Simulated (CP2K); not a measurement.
# Core excitations of hydrogen peroxide, part 2 of 2

Wanted: line positions and strengths at the O K edge of hydrogen peroxide.

CP2K 2026.2; core excitations of hydrogen peroxide by linear-response TDDFT with core-valence separation.

So far. Step 5 (Another functional, O K edge): Against PBEh(45%) in aug-cc-pVTZ, the leading line moves by -16.55 eV, to 510.97 eV; the strength of O1's goes from 0.0672 to 0.0302. The next line of O1 over the strength cut lies 0.42 eV higher, against 3.75. Step 6 (Another basis, O K edge): Against PBEh(45%) in aug-cc-pVTZ, the leading line moves by -0.32 eV, to 527.20 eV. The next line of O1 over the strength cut lies 3.98 eV higher, against 3.75.

## Step 7: Another basis, O K edge

Level of this step: core excitations by linear-response TDDFT with core-valence separation, all-electron GAPW, PBEh(45%) (CP2K).

Changed: basis from aug-cc-pVTZ to 6-31G*.

run.inp

```
&GLOBAL
  PROJECT mol
  RUN_TYPE ENERGY
  PRINT_LEVEL LOW
  PREFERRED_DIAG_LIBRARY SCALAPACK
&END GLOBAL
&FORCE_EVAL
  &DFT
    BASIS_SET_FILE_NAME EMSL_BASIS_SETS
    POTENTIAL_FILE_NAME POTENTIAL
    AUTO_BASIS RI_XAS MEDIUM
    CHARGE 0
    &MGRID
      CUTOFF 300
      REL_CUTOFF 50
      NGRIDS 5
    &END MGRID
    &QS
      METHOD GAPW
    &END QS
    &POISSON
      PERIODIC NONE
      PSOLVER WAVELET
    &END POISSON
    &SCF
      SCF_GUESS ATOMIC
      EPS_SCF 1.0E-07
      MAX_SCF 60
    &END SCF
    &XC
      &XC_FUNCTIONAL
        &HYB_GGA_XC_PBEH
          _BETA 0.45
        &END HYB_GGA_XC_PBEH
      &END XC_FUNCTIONAL
      &HF
        FRACTION 0.45
        &MEMORY
          MAX_MEMORY 3000
        &END MEMORY
      &END HF
    &END XC
    &XAS_TDP
      &DONOR_STATES
        DEFINE_EXCITED BY_INDEX
        ATOM_LIST 1
        STATE_TYPES 1s
        N_SEARCH 2
        LOCALIZE
      &END DONOR_STATES
      TAMM_DANCOFF T
      N_EXCITED 30
      GRID O 150 200
      &KERNEL
        RI_REGION 3
        &XC_FUNCTIONAL
          &HYB_GGA_XC_PBEH
            _BETA 0.45
          &END HYB_GGA_XC_PBEH
        &END XC_FUNCTIONAL
        &EXACT_EXCHANGE
          FRACTION 0.45
        &END EXACT_EXCHANGE
      &END KERNEL
    &END XAS_TDP
    &LOCALIZE
    &END LOCALIZE
  &END DFT
  &SUBSYS
    &CELL
      ABC 11 11 11
      PERIODIC NONE
    &END CELL
    &TOPOLOGY
      &CENTER_COORDINATES
      &END CENTER_COORDINATES
    &END TOPOLOGY
    &COORD
      O    -0.688146    0.258861    0.274557
      O     0.686307    0.259307   -0.276283
      H    -1.136938   -0.262999   -0.420543
      H     1.138778   -0.255169    0.422268
    &END COORD
    &KIND O
      BASIS_SET 6-31G*
      POTENTIAL ALL
    &END KIND
    &KIND H
      BASIS_SET 6-31G*
      POTENTIAL ALL
    &END KIND
  &END SUBSYS
&END FORCE_EVAL
```

Run with:

```
> OMP_NUM_THREADS=2 cp2k.psmp -i run.inp -o run.out
```

Numbers of over 12 decimals in the logs are rounded to 6 here.

Output:

```text
 [... SCF ...]
 Total energy:                                              -151.364115
 [...]
  # Start of calculations for donor state of type 1s for atom   1 of kind O
    The following localized MO(s) have been associated with the donor state(s)
    based on the overlap with the components of a minimal STO basis:
                                             Spin   MO index     overlap(sum)
                                                1          1          0.99909
    The next best overlap for spin 1 is 0.00000 for MO with index    1
    Mulliken population analysis retricted to the associated MO(s) yields:
                                                  Spin  MO index     charge
                                                     1         1      1.000
    Calculations done:
    First singlet XAS excitation energy (eV):                527.853036
  !===========================================================================!
  !     End of TDDFPT driven X-rays absorption spectroscopy calculations      !
  !===========================================================================!
 ENERGY| Total FORCE_EVAL ( QS ) energy [hartree]           -151.364115
```

Elapsed: 11 s, on 2 threads of Arm Neoverse V2, shared host; peak memory 0.97 GiB.

Against PBEh(45%) in aug-cc-pVTZ, the leading line moves by +0.33 eV, to 527.85 eV. The next line of O1 over the strength cut lies 4.21 eV higher, against 3.75.

```csv
atom,energy (eV),states,"strength, one atom"
"O1 (bonded to O and H), 2 alike",527.85,1,0.0649
,532.06,1,0.0325
,535.19,1,0.0026
,549.75,1,0.0672
```

## Step 8: Scalar relativity, O K edge

Changed: relativity from none to ZORA.

run.inp

```
&GLOBAL
  PROJECT mol
  RUN_TYPE ENERGY
  PRINT_LEVEL LOW
  PREFERRED_DIAG_LIBRARY SCALAPACK
&END GLOBAL
&FORCE_EVAL
  &DFT
    BASIS_SET_FILE_NAME EMSL_BASIS_SETS
    POTENTIAL_FILE_NAME POTENTIAL
    AUTO_BASIS RI_XAS MEDIUM
    CHARGE 0
    &MGRID
      CUTOFF 300
      REL_CUTOFF 50
      NGRIDS 5
    &END MGRID
    &QS
      METHOD GAPW
    &END QS
    &POISSON
      PERIODIC NONE
      PSOLVER WAVELET
    &END POISSON
    &SCF
      SCF_GUESS ATOMIC
      EPS_SCF 1.0E-07
      MAX_SCF 60
    &END SCF
    &RELATIVISTIC
      METHOD ZORA
      ZORA_TYPE MP
      TRANSFORMATION ATOM
    &END RELATIVISTIC
    &XC
      &XC_FUNCTIONAL
        &HYB_GGA_XC_PBEH
          _BETA 0.45
        &END HYB_GGA_XC_PBEH
      &END XC_FUNCTIONAL
      &HF
        FRACTION 0.45
        &MEMORY
          MAX_MEMORY 3000
        &END MEMORY
      &END HF
    &END XC
    &XAS_TDP
      &DONOR_STATES
        DEFINE_EXCITED BY_INDEX
        ATOM_LIST 1
        STATE_TYPES 1s
        N_SEARCH 2
        LOCALIZE
      &END DONOR_STATES
      TAMM_DANCOFF T
      N_EXCITED 30
      GRID O 150 200
      &KERNEL
        RI_REGION 3
        &XC_FUNCTIONAL
          &HYB_GGA_XC_PBEH
            _BETA 0.45
          &END HYB_GGA_XC_PBEH
        &END XC_FUNCTIONAL
        &EXACT_EXCHANGE
          FRACTION 0.45
        &END EXACT_EXCHANGE
      &END KERNEL
    &END XAS_TDP
    &LOCALIZE
    &END LOCALIZE
  &END DFT
  &SUBSYS
    &CELL
      ABC 11 11 11
      PERIODIC NONE
    &END CELL
    &TOPOLOGY
      &CENTER_COORDINATES
      &END CENTER_COORDINATES
    &END TOPOLOGY
    &COORD
      O    -0.688146    0.258861    0.274557
      O     0.686307    0.259307   -0.276283
      H    -1.136938   -0.262999   -0.420543
      H     1.138778   -0.255169    0.422268
    &END COORD
    &KIND O
      BASIS_SET aug-cc-pVTZ
      POTENTIAL ALL
    &END KIND
    &KIND H
      BASIS_SET aug-cc-pVTZ
      POTENTIAL ALL
    &END KIND
  &END SUBSYS
&END FORCE_EVAL
```

Output:

```text
 [... SCF ...]
 Total energy:                                              -151.579796
 [...]
  # Start of calculations for donor state of type 1s for atom   1 of kind O
    The following localized MO(s) have been associated with the donor state(s)
    based on the overlap with the components of a minimal STO basis:
                                             Spin   MO index     overlap(sum)
                                                1          1          0.99789
    The next best overlap for spin 1 is 0.00000 for MO with index    1
    Mulliken population analysis retricted to the associated MO(s) yields:
                                                  Spin  MO index     charge
                                                     1         1      0.998
    Calculations done:
    First singlet XAS excitation energy (eV):                528.207113
  !===========================================================================!
  !     End of TDDFPT driven X-rays absorption spectroscopy calculations      !
  !===========================================================================!
 ENERGY| Total FORCE_EVAL ( QS ) energy [hartree]           -151.579796
```

The job ended after 22 s (2 threads; peak memory 1.4 GiB).

Against PBEh(45%) in aug-cc-pVTZ, the leading line moves by +0.69 eV, to 528.21 eV.

## Step 9: The O K edge level by level

| level | exact exchange (%) | O1 (eV) |
| --- | --- | --- |
| PBE | 0 | 510.97 |
| PBEh(45%) | 45 | 527.52 |
| PBEh(45%) + GW2X | 45 | 531.50 |

Leading lines.

## Step 10: Outcome

- O 1s ionisation energy, PBEh(45%) + GW2X: O1 538.56 eV
- O K edge, leading lines, PBEh(45%) + GW2X: O1 531.50 eV

What this shows: ZORA raises the O K line by 0.69 eV in this basis. At the O K edge the leading line of O1 moves from 511.0 eV (PBE) to 527.5 eV (PBEh(45%)); with GW2X it lies at 531.5 eV (PBEh(45%)). Lines are vertical, at one geometry, with no vibrational structure. GW2X ionisation energies and lines can be off by 1 to 2 eV either way, and a good line position may hide errors that cancel. These values hold no scalar relativity, about 0.4 eV for O 1s. Rydberg lines, and the discretised continuum above threshold, depend on the basis and the box.

[Banner, clock and machine lines of the logs are left out without a mark of their own.]

[Logs are printed without paths, hosts, clocks, repeated set-up lines and the standing remarks that a program may print on its own settings, such as how far it seeks lower states.]

[Hosts, paths, dates, database ids (printed as entryN), source tags and the programs' standing remarks are cut or masked in the printed files.]
